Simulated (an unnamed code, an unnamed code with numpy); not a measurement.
# Band extrema and thermoelectric coefficients of Cd3HgTe4 (ordered alloy, x = 0.75, cubic ordering, run in its primitive cell, cell built by hand)

Aim: where do the bands of Cd3HgTe4 (ordered alloy, x = 0.75, cubic ordering, run in its primitive cell, cell built by hand) have their extrema, how heavy are electrons and holes, and what Seebeck coefficient follows?

Calculated with the unnamed code; DFT r2SCAN, scalar-relativistic, plane waves, PAW; PAW set soft_1.

This is a report of a sequence of runs, with most program output left out.

The structure was built from a prototype and need not be the compound's stable phase.

## 1. Starting point

Symmetry: P-43m, No. 215, cubic system. The conventional cell has a = 6.477 Å, b = 6.477 Å, c = 6.477 Å, α = 90.00°, β = 90.00°, γ = 90.00°. Cd has 4 Te at 2.80 Å nearest. Hg has 4 Te at 2.80 Å nearest. Nearest to Te lie 3 Cd at 2.80 Å and 1 Hg at 2.80 Å. Farther neighbours and most contacts between anions are not listed.

## 2. A first look on a coarse mesh

A coarse mesh with broad smearing shows cheaply whether there is a gap and how far the cell is from rest. The later settings follow from it.

input.yaml reads:

```yaml
crystal:
  lattice:
    - [6.477, 0.0, 0.0]
    - [0.0, 6.477, 0.0]
    - [0.0, 0.0, 6.477]
  atoms:
    - { symbol: Cd, position: [0.0, 0.0, 0.5] }
    - { symbol: Cd, position: [0.0, 0.5, 0.0] }
    - { symbol: Cd, position: [0.5, 0.0, 0.0] }
    - { symbol: Hg, position: [0.5, 0.5, 0.5] }
    - { symbol: Te, position: [0.25, 0.25, 0.75] }
    - { symbol: Te, position: [0.25, 0.75, 0.25] }
    - { symbol: Te, position: [0.75, 0.25, 0.25] }
    - { symbol: Te, position: [0.75, 0.75, 0.75] }
kpoints:
  mp_grid: { grid: [4, 4, 4] }
hamiltonian:
  xc: r2scan
  pseudopotentials: { kind: paw, paw: { folder: soft_1 } }
scf:
  occupations: { method: gaussian, width: 0.1 }
output:
  forces: true
  stress: true
  eigenvalues: true
```

Started as:

```bash
> dft run input.yaml --threads 4 --pin off --max-ram 9216MiB --backend cpu --events-out ev --progress --plain --runs-dir out
```

It took 13 s on 4 threads of Arm Neoverse V1, shared host; peak memory 1.3 GiB.

Numbers from this step:

```
free energy                         : -66617.7275 eV
pressure                            : 1.731 GPa
energy per atom                     : -8327.2159 eV
volume per atom                     : 33.97 Å³/atom
VBM k                               : 0, 0, 0
CBM k                               : 0, 0, 0
gap on the ground-state mesh        : 0.7967 eV
direct gap on the ground-state mesh : 0.7967 eV
```

The cell starts compressed (1.7 GPa), and the mesh shows a gap of 0.80 eV.

## 3. Relaxing the structure

Band edges move by tens of meV for each per cent of volume, so cell and ions are relaxed before anything is read from the bands.

Edit input.yaml of step 2 so:

```diff
@@ -20,3 +20,3 @@
 scf:
-  occupations: { method: gaussian, width: 0.1 }
+  occupations: { method: gaussian, width: 0.02 }
 output:
@@ -25 +25,6 @@
   eigenvalues: true
+relax:
+  adjacent_minimum: "off"
+  f_tol: 0.005
+  max_steps: 80
+  cell: { stress_tol: 0.05 }
```

It took 66 s on 4 threads; peak memory 1.3 GiB.

Step by step:

```csv
step,energy less that of the first step (eV),largest force component (eV/Å),pressure (GPa),volume (Å³)
1,0.0000,0.0394,1.73,271.72
2,-0.0083,0.0574,-1.27,292.38
3,-0.0539,0.0025,-0.11,283.30
4,-0.0544,0.0001,0.01,282.48
5*,-0.0574,0.0001,0.01,282.48
```

Relaxation steps marked * repeat the geometry before them on a plane-wave basis chosen anew for their cell, so energy and pressure can jump there.

Forces are held to the 24 operations that the run works with; a distortion that breaks them can't arise in this run.

| conventional cell, symmetrised | before | after | change |
| --- | --- | --- | --- |
| a (Å) | 6.477 | 6.561 | +1.3 % |
| b (Å) | 6.477 | 6.561 | +1.3 % |
| c (Å) | 6.477 | 6.561 | +1.3 % |
| volume (Å³/atom) | 33.97 | 35.31 | +4.0 % |

Numbers from this step:

- free energy: -66617.7848 eV
- pressure: 0.01274 GPa
- energy per atom: -8327.2231 eV
- volume per atom: 35.31 Å³/atom
- gap on the ground-state mesh: 0.6830 eV
- direct gap on the ground-state mesh: 0.6830 eV

The relaxation ends with a largest force component of 5.0e-5 eV/Å and a pressure of 0.01 GPa.

## 4. Tight relaxation

The runs that follow take small differences, which need a base closer to rest than an ordinary relaxation gives.

input.yaml reads:

```yaml
crystal:
  lattice:
    - [6.5613970449, 0.0, 0.0]
    - [0.0, 6.5613970449, 0.0]
    - [0.0, 0.0, 6.5613970449]
  atoms:
    - { symbol: Cd, position: [0.0, 0.0, 0.5] }
    - { symbol: Cd, position: [0.0, 0.5, 0.0] }
    - { symbol: Cd, position: [0.5, 0.0, 0.0] }
    - { symbol: Hg, position: [0.5, 0.5, 0.5] }
    - { symbol: Te, position: [0.2493099052, 0.2493099052, 0.7506900948] }
    - { symbol: Te, position: [0.2493099052, 0.7506900948, 0.2493099052] }
    - { symbol: Te, position: [0.7506900948, 0.2493099052, 0.2493099052] }
    - { symbol: Te, position: [0.7506900948, 0.7506900948, 0.7506900948] }
kpoints:
  mp_grid: { grid: [4, 4, 4] }
hamiltonian:
  xc: r2scan
  pseudopotentials: { kind: paw, paw: { folder: soft_1 } }
scf:
  occupations: { method: fixed }
output:
  forces: true
  stress: true
  eigenvalues: true
relax:
  adjacent_minimum: "off"
  f_tol: 0.001
  max_steps: 60
  cell: { stress_tol: 0.01 }
```

Wall time 41 s (4 threads); peak memory 1.3 GiB.

Little changed from the start: no atom moved by 0.005 Å and no cell edge by 0.1 %.

This step gave:

```
pressure                            : -0.009382 GPa
volume per atom                     : 35.33 Å³/atom
gap on the ground-state mesh        : 0.6814 eV
direct gap on the ground-state mesh : 0.6814 eV
```

## 5. Band mesh and path

Transport needs the bands over the whole zone. They are solved at fixed density on 8×8×8 points, with empty bands.

input.yaml reads:

```yaml
crystal:
  lattice:
    - [6.5626008903, 0.0, 0.0]
    - [0.0, 6.5626008903, 0.0]
    - [0.0, 0.0, 6.5626008903]
  atoms:
    - { symbol: Cd, position: [0.0, 0.0, 0.5] }
    - { symbol: Cd, position: [0.0, 0.5, 0.0] }
    - { symbol: Cd, position: [0.5, 0.0, 0.0] }
    - { symbol: Hg, position: [0.5, 0.5, 0.5] }
    - { symbol: Te, position: [0.2493123808, 0.2493123808, 0.7506876192] }
    - { symbol: Te, position: [0.2493123808, 0.7506876192, 0.2493123808] }
    - { symbol: Te, position: [0.7506876192, 0.2493123808, 0.2493123808] }
    - { symbol: Te, position: [0.7506876192, 0.7506876192, 0.7506876192] }
kpoints:
  mp_grid: { grid: [4, 4, 4] }
  band_path:
    path:
      - [[0.0, 0.0, 0.0], [0.0, 0.5, 0.0], [0.5, 0.5, 0.0], [0.0, 0.0, 0.0], [0.5, 0.5, 0.5], [0.0, 0.5, 0.0]]
      - [[0.5, 0.5, 0.5], [0.5, 0.5, 0.0]]
    npoints: 8
hamiltonian:
  xc: r2scan
  pseudopotentials: { kind: paw, paw: { folder: soft_1 } }
scf:
  occupations: { method: gaussian, width: 0.01 }
  n_extra_bands: 14
output:
  eigenvalues: true
  boltztrap: { nscf_kmesh: [8, 8, 8] }
checkpoint:
  read: start.run
  write: ck
  compress: false
  write_wavefunctions: false
  write_every: 100000
```

The job ended after 83 s (4 threads; peak memory 1.7 GiB; 5.5 min of CPU time).

Electronic bands along the path, in eV, zero at the Fermi level of the run; v1 is the highest filled band, c1 the lowest empty one:

```csv
point,v4,v3,v2,v1,c1,c2,c3,c4
Γ,-2.19,-0.34,-0.34,-0.34,0.34,2.03,2.60,2.60
halfway,-2.00,-1.60,-0.70,-0.70,1.56,2.39,2.83,3.10
X,-1.49,-1.49,-1.35,-1.35,2.26,2.81,3.28,3.31
halfway,-1.81,-1.76,-1.19,-1.11,2.33,2.98,3.39,3.54
M,-1.25,-1.15,-1.10,-1.10,2.25,3.03,3.03,3.11
halfway,-1.92,-1.89,-1.10,-0.53,1.80,2.63,3.04,3.27
Γ,-2.19,-0.34,-0.34,-0.34,0.34,2.03,2.60,2.60
halfway,-1.70,-1.70,-0.77,-0.77,1.56,2.50,2.93,2.93
R,-1.16,-1.02,-1.02,-1.02,0.85,1.77,1.77,1.77
halfway,-1.42,-1.35,-1.34,-1.21,1.89,2.48,2.93,3.14
X,-1.49,-1.49,-1.35,-1.35,2.26,2.81,3.28,3.31
jump to R,-1.16,-1.02,-1.02,-1.02,0.85,1.77,1.77,1.77
halfway,-1.23,-1.16,-1.08,-1.08,1.62,2.42,2.42,2.45
M,-1.25,-1.15,-1.10,-1.10,2.25,3.03,3.03,3.11
```

On this path the gap is direct, 0.68 eV, with the valence top at Γ and the conduction bottom at Γ.

## 6. Effective masses

The curvature is taken from levels at small steps around each extremum, in 13 directions and at two step lengths.

input.yaml, the sections that differ from step 5:

```yaml
kpoints:
  mp_grid: { grid: [4, 4, 4] }
output:
  eigenvalues: true
  eigenstates:
    kpoints:
      - [0.0, 0.0, 0.0]
      - [0.008355763, 0.0, 0.0]
      - [0.0, 0.008355763, 0.0]
      - [0.0, 0.0, 0.008355763]
      - [0.005908417, 0.005908417, 0.0]
      - [0.005908417, -0.005908417, 0.0]
      - [0.005908417, 0.0, 0.005908417]
      - [0.005908417, 0.0, -0.005908417]
      [... 151 more points cut here ...]
# crystal, hamiltonian, scf, checkpoint: as in step 5
```

Run time: 3.8 min. Hardware: 4 threads; peak memory 2.8 GiB.

Numbers from this step:

- gap: 0.6814 eV
- least direct gap at the extrema: 0.6814 eV

Principal masses from central differences at 0.008 and 0.03 1/Å; none where several bands meet, where no mass tensor could be fitted or where the gap at the point is too small for a parabola. Band extrema:

```csv
band,point,k1,k2,k3,valleys in the zone,degeneracy,E - E_VBM (eV),direct gap there (eV),m1 (m_e),m2 (m_e),m3 (m_e),DOS mass of one valley (m_e),conductivity mass (m_e),non-parabolicity (1/eV)
conduction,Γ,0,0,0,1,1,0.6814,0.6814,0.0584,0.0584,0.0584,0.0584,0.0584,1.5
conduction,R,-0.5,-0.5,-0.5,1,1,1.192,1.874,0.181,0.181,0.181,0.181,0.181,-
valence,Γ,0,0,0,1,3,0,0.6814,-,-,-,-,-,-
```

Cartesian directions of the cell. Directional masses, by row:

```
      band  point  branch from the edge  offset from the edge (eV)  m along 100 (m_e)  m along 010 (m_e)  m along 001 (m_e)  m along 110 (m_e)  m along 101 (m_e)  m along 011 (m_e)  m along 111 (m_e)
conduction      Γ                     1                          0             0.0584             0.0584             0.0584             0.0584             0.0584             0.0584             0.0585
conduction      R                     1                          0              0.181              0.181              0.181              0.181              0.181              0.181              0.181
   valence      Γ                     1                          0              0.522              0.522              0.522               2.53               2.53               2.53               1.11
   valence      Γ                     2                          0              0.522              0.522              0.522              0.522              0.522              0.522               1.11
   valence      Γ                     3                          0             0.0584             0.0584             0.0584             0.0537             0.0537             0.0537             0.0523
```

The band alignment (eV, zero at the valence-band maximum):

```
              energy (eV)
conduction Γ         0.68
conduction R         1.19
   valence Γ         0.00
   valence Γ         0.00
   valence Γ         0.00
```

The refined gap is 0.681 eV, within a few meV of the value on the ground-state mesh. The valence top is threefold here, which spin–orbit coupling would split.

## 7. Boltzmann transport at constant relaxation time

The bands are interpolated by star functions and summed on a fine mesh. With rigid bands and one relaxation time τ, the Seebeck coefficient is free of τ and the conductivities scale with it.

This step: DFT r2SCAN, scalar-relativistic, plane waves, PAW; PAW set soft_1 (unnamed code with numpy post-processing).

This step gave:

```
hole density-of-states mass at 300 K     : 1.38 m_e, all valleys
electron density-of-states mass at 300 K : 0.0752 m_e, all valleys; rough where light
gap used                                 : 0.6814 eV
```

Rigid bands, constant relaxation time; rows that the mesh does not resolve are left out; x, y and z agree. Transport, by row, the first 40 of 41 rows:

```csv
T (K),"doping (cm^-3, + holes)",mu - E_VBM (eV),S x (uV/K),sigma/tau x (1/(Ω m s)),kappa_e/tau x (W/(m K s)),S² sigma/tau x (W/(m K² s)),"R_H, B along z (cm³/C)",Lorenz number (1e-8 V²/K²),conductivity mass (m_e),minority/majority carriers,mean S with tau ~ 1/DOS (uV/K)
300,-1.00e21,1.824,-18.9,6.18e19,4.64e14,2.20e10,-0.00461,2.5,0.456,9.10e-33,12.6
300,-3.00e20,1.506,-19.5,2.95e19,2.22e14,1.12e10,-0.02,2.51,0.286,6.80e-27,5.8
300,-1.00e20,1.274,-22.4,1.44e19,1.09e14,7.24e9,-0.062,2.53,0.196,1.60e-22,11
300,-3.00e19,1.037,-25.7,6.49e18,4.57e13,4.29e9,-0.206,2.35,0.13,5.10e-18,-5.9
300,1.00e17,0.1552,753.4,4.52e15,2.46e10,2.57e9,83.1,1.81,0.623,7.50e-9,695.1
300,1.00e18,0.0956,555.1,4.52e16,2.46e11,1.39e10,8.3,1.81,0.623,7.40e-11,497.3
300,3.00e18,0.0668,460.8,1.36e17,7.38e11,2.88e10,2.76,1.82,0.624,8.20e-12,403.9
300,1.00e19,0.0345,358.3,4.51e17,2.46e12,5.79e10,0.821,1.82,0.624,7.00e-13,304.4
300,3.00e19,0.0027,266.5,1.35e18,7.44e12,9.59e10,0.268,1.84,0.626,6.80e-14,219.8
300,1.00e20,-0.0402,169.9,4.50e18,2.62e13,1.30e11,0.077,1.94,0.626,3.90e-15,133.9
300,3.00e20,-0.1018,97.5,1.33e19,9.04e13,1.27e11,0.0246,2.26,0.635,1.20e-16,57.1
300,1.00e21,-0.2154,61.7,4.23e19,3.04e14,1.61e11,0.00702,2.4,0.666,4.40e-19,35.6
600,-3.00e20,1.495,-38.7,2.94e19,4.29e14,4.40e10,-0.0199,2.43,0.288,1.20e-13,10.3
600,-1.00e20,1.258,-49.7,1.42e19,2.15e14,3.51e10,-0.0624,2.52,0.198,3.60e-11,20
600,-3.00e19,1.024,-60.4,6.22e18,8.86e13,2.27e10,-0.211,2.37,0.136,1.10e-8,-10.4
600,-1.00e19,0.8603,-101.6,2.62e18,3.35e13,2.70e10,-0.635,2.13,0.108,7.90e-7,-34.1
600,-1.00e18,0.6676,-258,3.10e17,3.48e12,2.06e10,-6.36,1.88,0.0911,3.30e-4,-196.2
600,-1.00e17,0.5413,-439.8,3.30e16,6.07e11,6.37e9,-60.7,3.07,-,0.036,-385.8
600,1.00e17,0.3697,515.5,5.81e15,1.50e12,1.54e9,-27.2,43.1,-,0.037,-616.3
600,1.00e18,0.2525,645.6,4.44e16,7.23e11,1.85e10,7.36,2.71,0.635,4.00e-4,292.8
600,3.00e18,0.1955,555.1,1.33e17,1.67e12,4.09e10,2.51,2.09,0.637,4.40e-5,456.5
600,1.00e19,0.1324,452.2,4.42e17,5.37e12,9.05e10,0.752,2.02,0.637,3.90e-6,389.9
600,3.00e19,0.0732,358.9,1.33e18,1.62e13,1.71e11,0.25,2.03,0.638,4.10e-7,300.4
600,1.00e20,0.0027,259.5,4.40e18,5.50e13,2.97e11,0.0739,2.08,0.64,3.20e-8,202.5
600,3.00e20,-0.0765,177.8,1.31e19,1.71e14,4.14e11,0.024,2.18,0.646,2.30e-9,121.9
600,1.00e21,-0.2032,109,4.30e19,5.66e14,5.11e11,0.00684,2.19,0.655,5.90e-11,73.3
900,-3.00e20,1.476,-58.7,2.86e19,6.30e14,9.85e10,-0.0203,2.45,0.296,4.80e-9,17.7
900,-1.00e20,1.233,-73.6,1.38e19,3.15e14,7.46e10,-0.0642,2.54,0.205,3.30e-7,20.7
900,-3.00e19,0.9988,-95.1,5.89e18,1.26e14,5.33e10,-0.217,2.39,0.144,2.20e-5,-18
900,-1.00e19,0.8303,-146.4,2.41e18,4.63e13,5.16e10,-0.651,2.13,0.117,5.90e-4,-67.8
900,-3.00e18,0.6971,-226.3,8.10e17,1.62e13,4.15e10,-2.14,2.23,0.106,0.011,-152.9
900,-1.00e18,0.6059,-290.4,3.09e17,1.14e13,2.61e10,-5.69,4.08,-,0.096,-237.6
900,-1.00e17,0.5236,-264.6,1.27e17,1.79e13,8.91e9,-12.5,15.6,-,0.76,-322.3
900,1.00e17,0.5015,-209.2,1.04e17,2.11e13,4.57e9,-13.9,22.5,-,0.76,-345.1
900,1.00e18,0.4238,221.5,8.12e16,2.67e13,3.98e9,-6.66,36.5,-,0.1,-414.1
900,3.00e18,0.3458,515.8,1.45e17,1.68e13,3.86e10,0.935,12.9,0.592,0.014,-398.3
900,1.00e19,0.2528,502.6,4.41e17,1.24e13,1.11e11,0.667,3.13,0.64,0.0013,6.5
900,3.00e19,0.1659,417.6,1.31e18,2.47e13,2.29e11,0.236,2.09,0.645,1.40e-4,283.6
900,1.00e20,0.0663,317.4,4.36e18,7.78e13,4.39e11,0.0707,1.98,0.646,1.20e-5,253.1
900,3.00e20,-0.0361,229.8,1.30e19,2.33e14,6.88e11,0.0232,1.99,0.649,1.00e-6,173.2
```

Mean of the diagonal. Seebeck coefficient against p-type doping:

```csv
p-type doping (cm^-3),300 K (μV/K),600 K (μV/K),900 K (μV/K)
1.0e17,753,516,-209
1.0e18,555,646,222
3.0e18,461,555,516
1.0e19,358,452,503
3.0e19,266,359,418
1.0e20,170,260,317
3.0e20,97.5,178,230
1.0e21,61.7,109,144
```

The density of states has structure finer than the step of the table below, so its rows give means over 0.1 eV, whole bins alone (the curve runs from -1.5 to 2.18 eV). Peaks (eV: height): -1.24: 9.98, -0.96: 9.25, -0.74: 11.9.

Table of density of states by energy, zero at the valence-band maximum; means over each step:

```csv
energy (eV),density of states (states/eV/cell)
-1.4,8.76
-1.3,8.84
-1.2,9.17
-1.1,7.04
-1.0,8.00
-0.9,8.37
-0.8,6.80
-0.7,7.95
-0.6,4.07
-0.5,3.48
-0.4,3.00
-0.3,2.78
-0.2,2.27
-0.1,1.13
0.0,0.265
0.1,0
0.2,0
0.3,0
0.4,0
0.5,0
0.6,0
0.7,0.00470
0.8,0.0164
0.9,0.0267
1.0,0.0409
1.1,0.0612
1.2,0.0927
1.3,0.166
1.4,0.244
1.5,0.343
1.6,0.478
1.7,0.650
1.8,0.931
1.9,1.49
2.0,1.81
2.1,1.85
```

The hot, lightly doped rows show conduction by both carriers. Its onset is set by the gap, which a semilocal level does not get right.

Settings: bands on 8×8×8 points, 274 star functions (5 a point), sums on 55×55×55; no shift of the gap.

The thermal density-of-states mass of electrons, 0.075 mₑ, differs from 0.058 mₑ from the curvature and the valley count: the sum on the mesh is rough for so light a band.

## 8. What came out

* gap: 0.681 eV, direct
* valence-band maximum: Γ
* conduction-band minimum: Γ
* electron masses (mₑ): 0.0584, 0.0584, 0.0584
* hole masses along [100], from the top branch down (mₑ): 0.522, 0.522, 0.0584
* hole masses along [111], from the top branch down (mₑ): 1.11, 1.11, 0.0523
* Seebeck coefficient at 300 K, p-type 1e19 cm⁻³ (x, y, z): 358, 358, 358 µV/K

In words: Cd3HgTe4 (ordered alloy, x = 0.75, cubic ordering, run in its primitive cell, cell built by hand) has a direct gap of 0.68 eV at this level, from Γ to Γ, with conductivity masses of 0.058 mₑ (from the curvature) for electrons and 0.62 mₑ (thermal average) for holes. The conduction valley is nearly isotropic. It turns non-parabolic quickly (1.5 per eV), so the mass rises with filling. The valence top is 3-fold degenerate, so holes have several branches whose masses depend on direction. Spin–orbit coupling, left out here, would split a branch off, which lowers the hole density of states and the p-type Seebeck coefficient. At 1e20 cm⁻³ and 300 K the power factor over τ is larger for holes, by a factor of 18; equal relaxation times are assumed, which favours heavy bands. At low doping and high temperature, carriers excited across this gap cut the Seebeck coefficient and raise the Lorenz number. In a two-band k·p picture mₑ/m* = 1 + E_P/E_g, which gives a Kane energy of 11 eV: the mass scales with the gap, so a level that opens the gap makes the electrons heavier. Between 1e17 and 1e18 cm⁻³ the Seebeck coefficient of holes falls by 198 µV/K, the (k/e) ln 10 = 198 µV/K a decade of a non-degenerate gas. The Lorenz number goes from 1.81 there (1.86 for one parabolic band at constant τ) to 2.40 at 1e21 cm⁻³, near the degenerate limit of 2.44, in 1e-8 V²/K². Semilocal functionals usually give gaps that are too small, and light masses that are too light along with them. Spin–orbit coupling is left out, which can shift and split bands of the heavier elements. The PAW files were made for PBE, whichever functional acts on the valence electrons. One small ordered cell stands for the alloy; a random alloy has other splittings and another bowing.

[Launcher and loader lines and one remark on files are left out of these logs.]

[Logs are printed without paths, hosts, clocks, repeated set-up lines and the standing remarks that a program may print on its own settings, such as how far it seeks lower states.]

[Hosts, paths, dates, database ids (printed as entryN), source tags and the programs' standing remarks are cut or masked in the printed files.]
